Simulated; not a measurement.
# Cr(100) / 2 × (2 Ir(100), 2 Cr(100)) / Cr(100): do interface resistances add?

Aim: resistance against the number of bilayers, first Cr(100) / 2 × (2 Ir(100), 2 Cr(100)) / Cr(100).

Main program and level: unnamed code; plane-wave DFT, PBE, PAW files; ballistic transport by layer matching (Landauer), zero bias.

Report form: the programs' logs are mostly left out.

## Step 1: Starting point

The cell holds 18 atoms: 14 Cr and 4 Ir. Cell: a = 2.884 Å, b = 2.884 Å, c = 26.992 Å, α = 90.0°, β = 90.0°, γ = 90.0°. It derives from Cr and Ir. Regions: lead, 12 atoms (12 Cr); films, 6 atoms (4 Ir and 2 Cr). The structure is stacked along c, and the current runs across the ab planes.

## Step 2: With 2 films

The film is laid into the lead at the lead's in-plane lattice, and the cell closes on the lead's own image. The mesh across the current, 26×26, is finer than the density's, because channels open and close sharply across the zone. Energies from -1 to 1 eV in steps of 0.036 eV cover the slope of the Fermi function at 300 K, so the program can form a conductance.

File input.yaml:

```yaml
crystal:
  lattice:
    - [2.8839, 0.0, 0.0]
    - [0.0, 2.8839, 0.0]
    - [0.0, 0.0, 26.9923244134]
  atoms:
    - { symbol: Cr, position: [0.0, 0.0, 0.026710371] }
    - { symbol: Cr, position: [0.5, 0.5, 0.0801311131] }
    - { symbol: Cr, position: [0.0, 0.0, 0.1335518551] }
    - { symbol: Cr, position: [0.5, 0.5, 0.1869725972] }
    - { symbol: Cr, position: [0.0, 0.0, 0.2403933393] }
    - { symbol: Cr, position: [0.5, 0.5, 0.2938140813] }
    - { symbol: Ir, position: [0.0, 0.0, 0.3520381537] }
    - { symbol: Ir, position: [0.5, 0.5, 0.4150655565] }
    - { symbol: Cr, position: [0.0, 0.0, 0.473289629] }
    - { symbol: Cr, position: [0.5, 0.5, 0.526710371] }
    - { symbol: Ir, position: [0.0, 0.0, 0.5849344435] }
    - { symbol: Ir, position: [0.5, 0.5, 0.6479618463] }
    - { symbol: Cr, position: [0.0, 0.0, 0.7061859187] }
    - { symbol: Cr, position: [0.5, 0.5, 0.7596066607] }
    - { symbol: Cr, position: [0.0, 0.0, 0.8130274028] }
    - { symbol: Cr, position: [0.5, 0.5, 0.8664481449] }
    - { symbol: Cr, position: [0.0, 0.0, 0.9198688869] }
    - { symbol: Cr, position: [0.5, 0.5, 0.973289629] }
kpoints:
  mp_grid: { grid: [13, 13, 1] }
hamiltonian:
  xc: pbe
scf:
  occupations: { method: fermi_dirac, width: 0.1 }
output:
  transmission: { leads: [[0, 1]], kmesh: [26, 26], e_range: [-1.0, 1.0], de: 0.036 }
  write_potential: true
  write_density: true
  volumetric_format: npy
  elf: true
```

Run with:

```bash
$ dft run input.yaml --threads 4 --pin off --max-ram 8192MiB --backend cpu --events-out ev --progress --plain --runs-dir out
```

It took 1.9 min on 4 threads of AMD EPYC 9R45, shared host; peak memory 1.5 GiB; 6.9 min of CPU time.

This run has no spin polarisation, although Cr can carry a moment.

Numbers from this step:

```
free energy                                                                : -95028.2590 eV
energy at zero smearing                                                    : -95027.9083 eV
Fermi energy                                                               : 20.48 eV
cell area                                                                  : 8.317 Å²
step of the lead's potential                                               : 3.2 meV
ballistic conductance of the lead                                          : 1.24e15 S/m²
estimated errors of the lead's conductance                                 : 0, 6, 0.9 % (band edges, k-mesh, distance from neutral)
lead conductance per cell                                                  : 1.326 G₀
conductance of the junction                                                : 4.39e14 S/m²
junction conductance per cell                                              : 0.4713 G₀
estimated errors of the junction's conductance                             : 2, 0.4, 7, 600.9, 3.1 % (energy step, band edges, k-mesh, leads' steps, distance from neutral)
area resistance that the stack adds (contact term taken off, spin by spin) : 1.468 fΩ m²
```

Per spin. Transmission, zone mean against energy, zero at the Fermi level:

energy (eV), transmission, zone mean and a bar from the least value:
```
   -1.000      0.522 ###############
   -0.892      0.456 ##########
   -0.820      0.424 ########
   -0.712      0.427 ########
   -0.640      0.383 #####
   -0.532      0.355 ###
   -0.424      0.336 #
   -0.352      0.322 
   -0.244      0.386 #####
   -0.136      0.427 ########
   -0.064      0.412 #######
    0.008      0.500 ##############
    0.044      0.500 ##############
    0.116      0.504 ##############
    0.152      0.529 ################
    0.224      0.477 ############
    0.332      0.488 #############
    0.404      0.556 ##################
    0.512      0.604 ######################
    0.620      0.619 #######################
    0.692      0.634 ########################
    0.728      0.714 ##############################
    0.800      0.673 ###########################
    0.872      0.664 ##########################
    0.944      0.710 ##############################
    0.980      0.687 ############################
```

Per spin. Open channels, zone mean, lead against energy, zero at the Fermi level:

```csv
energy (eV),"open channels, zone mean, lead"
-1.000,2.23
-0.928,2.06
-0.856,1.65
-0.784,1.5
-0.712,1.40
-0.676,1.39
-0.604,1.31
-0.532,1.26
-0.460,1.29
-0.388,1.18
-0.316,1.22
-0.244,1.26
-0.172,1.26
-0.100,1.26
-0.028,1.35
0.008,1.32
0.080,1.38
0.152,1.47
0.224,1.57
0.296,1.71
0.368,1.97
0.440,2.10
0.512,2.26
0.584,2.41
0.656,2.54
0.692,2.57
0.764,2.68
0.836,2.80
0.908,2.65
0.980,2.54
```

Transmission over k1 and k2. At 0.0080 eV from the Fermi level.

Values, 12 rows by 16 columns, each cell a mean:
```
0.56 0.10 0.00 0.00 0.00 0.00 0.29 0.95 1.12 0.71 0.10 0.00 0.00 0.00 0.00 0.26
0.00 0.00 0.00 0.00 0.00 0.00 0.08 0.26 0.34 0.25 0.00 0.00 0.00 0.00 0.00 0.00
0.00 0.00 0.00 0.00 0.01 0.33 0.38 0.86 1.12 0.63 0.42 0.12 0.00 0.00 0.00 0.00
0.00 0.00 0.00 0.09 0.40 0.75 1.43 1.17 1.35 1.40 1.15 0.62 0.31 0.00 0.00 0.00
0.42 0.26 0.15 0.15 0.85 1.57 1.55 1.58 1.93 1.54 1.60 1.37 0.55 0.04 0.20 0.42
1.28 0.99 0.23 0.87 1.22 1.33 1.76 2.10 1.90 2.08 1.58 1.22 1.15 0.56 0.41 1.18
0.98 0.72 0.22 0.51 1.03 1.32 1.53 1.85 2.16 1.74 1.45 1.20 0.88 0.27 0.38 0.94
0.12 0.05 0.00 0.14 0.68 1.20 1.61 1.36 1.57 1.50 1.51 0.98 0.51 0.00 0.01 0.10
0.00 0.00 0.00 0.00 0.15 0.57 1.00 1.06 1.25 1.10 0.82 0.41 0.05 0.00 0.00 0.00
0.00 0.00 0.00 0.00 0.00 0.10 0.09 0.50 0.78 0.30 0.12 0.02 0.00 0.00 0.00 0.00
0.00 0.00 0.00 0.00 0.00 0.00 0.11 0.47 0.57 0.39 0.01 0.00 0.00 0.00 0.00 0.00
1.37 0.25 0.00 0.00 0.00 0.00 0.36 1.09 1.30 0.81 0.14 0.00 0.00 0.00 0.00 0.65
```
Columns: k1 (b1) from -0.5 to 0.462; rows upwards: k2 (b2) from -0.5 to 0.462.

Open channels over k1 and k2. At 0.0080 eV from the Fermi level.

Ten even steps from '0' (0.00) to '9' (4.00):
```
55520000007999997000000255
55200000002799972000000025
02000000002259522000000002
00000000000557550000000000
00000000002277722000000000
00000000022555552200000000
00000000225555555220000000
00000002255555555522000000
00000022555555555552200000
97220225555999995555220227
99725255559999999555525279
99955755559999999555575599
99997755559999999555577999
99955755559999999555575599
99725255559999999555525279
97220225555999995555220227
00000022555555555552200000
00000002255555555522000000
00000000225555555220000000
00000000022555552200000000
00000000002277722000000000
00000000000557550000000000
02000000002259522000000002
55200000002799972000000025
55520000007999997000000255
55500000009999999000000055
```
Columns: k1 (b1) from -0.5 to 0.462; rows upwards: k2 (b2) from -0.5 to 0.462.

Electrostatic potential energy in the ca plane at fractional y = 0.000, with atoms of Cr and Ir within 0.2 Å of it. With pseudopotentials it is smooth inside the atoms' cores, unlike the true potential.

Values in eV, 5 rows by 16 columns, each cell a mean:
```
-15  18  -4 -12  19  -9  -8  19 -24 -24  20   2 -17  17  -6 -37
 12  21  16  13  21  14  14  21  10  10  20  17  11  21  16   5
 20  21  21  21  21  21  21  21  20  19  20  21  20  21  20  19
  2  20   9   4  21   6   7  21  -1  -1  20  13   1  20   9 -10
-18  17  -8 -15  18 -12 -12  19 -29 -30  20  -2 -19  16 -11 -43
```
Columns run along c (16.0 Å, from fractional 0.03 to 0.62 of the cell; values clipped at the 3rd and 97th percentile), rows up along a (2.9 Å). Atoms in or near the plane, at fractional coordinates: Cr at (0.03, 0.00), Cr at (0.13, 0.00), Cr at (0.24, 0.00), Ir at (0.35, 0.00), Cr at (0.47, 0.00), Ir at (0.58, 0.00).

ELF in the ca plane at fractional y = 0.000, with atoms of Cr and Ir within 0.2 Å of it. It is the smooth field of the valence electrons, not physical close to the nuclei.

Ten even steps from '0' (0.12) to '9' (0.94), each cell a mean:
```
98203117972031279710223656521100698302225556
43124212431242124212332455312210243113323553
00234420002343200123332222122221000233322221
23443443234434432344323222222232213443222222
11343432113434321234322221122232101343222221
11134311111343111112332333212221011123322332
76113115761131167511323566411100476202225665
98303028982030289820224635621100799402236446
```
Columns run along c (16.0 Å, from fractional 0.03 to 0.62 of the cell), rows up along a (2.9 Å). Atoms in or near the plane, at fractional coordinates: Cr at (0.03, 0.00), Cr at (0.13, 0.00), Cr at (0.24, 0.00), Ir at (0.35, 0.00), Cr at (0.47, 0.00), Ir at (0.58, 0.00).

Valence density in the ca plane at fractional y = 0.000, with atoms of Cr and Ir within 0.2 Å of it. It is the smooth field of the valence electrons, not physical close to the nuclei.

Values in e/Å³, 5 rows by 16 columns, each cell a mean:
```
 7  0  3  6  0  5  4  0  4  4  0  2  7  0  2  6
 0  0  0  0  0  0  0  0  1  1  0  0  1  0  1  1
 0  0  0  0  0  0  0  0  0  0  0  0  0  0  0  0
 1  0  1  1  0  1  1  0  1  2  0  1  1  0  1  2
10  0  5  9  0  7  7  0  5  5  0  3 11  0  3  7
```
Columns run along c (16.0 Å, from fractional 0.03 to 0.62 of the cell), rows up along a (2.9 Å). Atoms in or near the plane, at fractional coordinates: Cr at (0.03, 0.00), Cr at (0.13, 0.00), Cr at (0.24, 0.00), Ir at (0.35, 0.00), Cr at (0.47, 0.00), Ir at (0.58, 0.00).

The lead's potential steps by 3.2 meV from period to period, small in itself. The program estimates the junction's conductance to 7 % from the k-mesh, 3.1 % from the leads' distance from neutral and 601 % from their steps; more lead layers would test the latter.

By hand: 1/G − 1/G_lead = 1/0.4391 − 1/1.235 = 1.47 fΩ m² with G in 10¹⁵ S/m².

## Step 3: With 3 films, bilayers 3

The stack now holds 3 films; the k-mesh follows the cell, and the energies span -0.27 to 0.27 eV.

System of this step: Cr(100) / 3 × (2 Ir(100), 2 Cr(100)) / Cr(100). The cell holds 22 atoms: 16 Cr and 6 Ir. Cell: a = 2.884 Å, b = 2.884 Å, c = 33.279 Å, α = 90.0°, β = 90.0°, γ = 90.0°. It derives from Cr and Ir. Regions: lead, 12 atoms (12 Cr); films, 10 atoms (6 Ir and 4 Cr). The structure is stacked along c, and the current runs across the ab planes.

File input.yaml:

```yaml
crystal:
  lattice:
    - [2.8839, 0.0, 0.0]
    - [0.0, 2.8839, 0.0]
    - [0.0, 0.0, 33.27873662]
  atoms:
    - { symbol: Cr, position: [0.0, 0.0, 0.0216647347] }
    - { symbol: Cr, position: [0.5, 0.5, 0.0649942041] }
    - { symbol: Cr, position: [0.0, 0.0, 0.1083236735] }
    - { symbol: Cr, position: [0.5, 0.5, 0.1516531429] }
    - { symbol: Cr, position: [0.0, 0.0, 0.1949826123] }
    - { symbol: Cr, position: [0.5, 0.5, 0.2383120817] }
    - { symbol: Ir, position: [0.0, 0.0, 0.2855375239] }
    - { symbol: Ir, position: [0.5, 0.5, 0.3366589388] }
    - { symbol: Cr, position: [0.0, 0.0, 0.383884381] }
    - { symbol: Cr, position: [0.5, 0.5, 0.4272138504] }
    - { symbol: Ir, position: [0.0, 0.0, 0.4744392925] }
    - { symbol: Ir, position: [0.5, 0.5, 0.5255607075] }
    - { symbol: Cr, position: [0.0, 0.0, 0.5727861496] }
    - { symbol: Cr, position: [0.5, 0.5, 0.616115619] }
    - { symbol: Ir, position: [0.0, 0.0, 0.6633410612] }
    - { symbol: Ir, position: [0.5, 0.5, 0.7144624761] }
    - { symbol: Cr, position: [0.0, 0.0, 0.7616879183] }
    - { symbol: Cr, position: [0.5, 0.5, 0.8050173877] }
    - { symbol: Cr, position: [0.0, 0.0, 0.8483468571] }
    - { symbol: Cr, position: [0.5, 0.5, 0.8916763265] }
    - { symbol: Cr, position: [0.0, 0.0, 0.9350057959] }
    - { symbol: Cr, position: [0.5, 0.5, 0.9783352653] }
kpoints:
  mp_grid: { grid: [13, 13, 1] }
hamiltonian:
  xc: pbe
scf:
  occupations: { method: fermi_dirac, width: 0.1 }
output:
  transmission:
    leads: [[0, 1]]
    kmesh: [26, 26]
    e_range: [-0.27, 0.27]
    de: 0.036
  write_potential: true
  write_density: true
  volumetric_format: npy
```

Run time: 67 s. Hardware: 4 threads; peak memory 2.1 GiB.

Numbers from this step:

```yaml
free_energy: -125653.6339 eV
energy_at_zero_smearing: -125653.1662 eV
fermi_energy: 20.88 eV
step_of_the_lead_s_potential: 3.4 meV
ballistic_conductance_of_the_lead: 1.23e15 S/m²
conductance_of_the_junction: 3.79e14 S/m²
junction_conductance_per_cell: 0.4067 G₀
estimated_errors_of_the_junction_s_conductance: 3, 1.2, 7.9, 488.8, 3.2 % (energy step, band edges, k-mesh, leads' steps, distance from neutral)
area_resistance_that_the_stack_adds_contact_term_taken_off_spin_by_spin: 1.829 fΩ m²
```

Per spin. The transmission, zone mean by energy, zero at the Fermi level:

```csv
energy (eV),"transmission, zone mean"
-0.270,0.314
-0.234,0.322
-0.198,0.303
-0.162,0.313
-0.126,0.360
-0.090,0.348
-0.054,0.379
-0.018,0.413
0.018,0.417
0.054,0.442
0.090,0.468
0.126,0.474
0.162,0.475
0.198,0.409
0.234,0.361
0.270,0.356
```

The conductance of the junction is 3.8e14 S/m², 14 % under the 4.4e14 S/m² of the last finished run, no more than the error estimates, leads' steps apart, of 7 and 7.9 % together. The estimate from the leads' steps, 489 %, is larger still.

## Step 4: With 4 films, bilayers 4

The stack now holds 4 films; the k-mesh follows the cell, and the energies span -0.27 to 0.27 eV.

System of this step: Cr(100) / 4 × (2 Ir(100), 2 Cr(100)) / Cr(100). The cell holds 26 atoms: 18 Cr and 8 Ir. Cell: a = 2.884 Å, b = 2.884 Å, c = 39.565 Å, α = 90.0°, β = 90.0°, γ = 90.0°. It derives from Cr and Ir. Regions: lead, 12 atoms (12 Cr); films, 14 atoms (8 Ir and 6 Cr). The structure is stacked along c, and the current runs across the ab planes.

File input.yaml:

```yaml
crystal:
  lattice:
    - [2.8839, 0.0, 0.0]
    - [0.0, 2.8839, 0.0]
    - [0.0, 0.0, 39.5651488267]
  atoms:
    - { symbol: Cr, position: [0.0, 0.0, 0.0182224766] }
    - { symbol: Cr, position: [0.5, 0.5, 0.0546674299] }
    - { symbol: Cr, position: [0.0, 0.0, 0.0911123832] }
    - { symbol: Cr, position: [0.5, 0.5, 0.1275573364] }
    - { symbol: Cr, position: [0.0, 0.0, 0.1640022897] }
    - { symbol: Cr, position: [0.5, 0.5, 0.200447243] }
    - { symbol: Ir, position: [0.0, 0.0, 0.2401691472] }
    - { symbol: Ir, position: [0.5, 0.5, 0.2831680023] }
[... 14 atom lines left out ...]
    - { symbol: Cr, position: [0.0, 0.0, 0.8724426636] }
    - { symbol: Cr, position: [0.5, 0.5, 0.9088876168] }
    - { symbol: Cr, position: [0.0, 0.0, 0.9453325701] }
    - { symbol: Cr, position: [0.5, 0.5, 0.9817775234] }
kpoints:
  mp_grid: { grid: [13, 13, 1] }
hamiltonian:
  xc: pbe
scf:
  occupations: { method: fermi_dirac, width: 0.1 }
output:
  transmission:
    leads: [[0, 1]]
    kmesh: [26, 26]
    e_range: [-0.27, 0.27]
    de: 0.036
  write_potential: true
  write_density: true
  volumetric_format: npy
```

Elapsed: 80 s, on 4 threads; peak memory 2.7 GiB; 4.8 min of CPU time.

This step gave:

- free energy: -156279.0033 eV
- energy at zero smearing: -156278.4177 eV
- Fermi energy: 21.16 eV
- lead conductance per cell: 1.325 G₀
- conductance of the junction: 3.65e14 S/m²
- junction conductance per cell: 0.3913 G₀
- estimated errors of the junction's conductance: 1.3, 3.6, 7.1, 1840, 3.1 % (energy step, band edges, k-mesh, leads' steps, distance from neutral)
- area resistance that the stack adds (contact term taken off, spin by spin): 1.933 fΩ m²

Per spin. The transmission, zone mean by energy, zero at the Fermi level:

```csv
energy (eV),"transmission, zone mean"
-0.270,0.284
-0.234,0.300
-0.198,0.328
-0.162,0.312
-0.126,0.353
-0.090,0.355
-0.054,0.357
-0.018,0.388
0.018,0.379
0.054,0.468
0.090,0.419
0.126,0.416
0.162,0.481
0.198,0.402
0.234,0.344
0.270,0.328
```

The conductance of the junction is 3.6e14 S/m², 3.8 % under the 3.8e14 S/m² of the last finished run, within the error estimates, leads' steps apart, of 7.9 and 7.1 %. The estimate from the leads' steps, 1840 %, is larger still.

(Part 1 of 2 ends here.)

[Logs are printed without paths, hosts, clocks, repeated set-up lines and the standing remarks that a program may print on its own settings, such as how far it seeks lower states.]

[Hosts, paths, dates, database ids (printed as entryN), source tags and the programs' standing remarks are cut or masked in the printed files.]
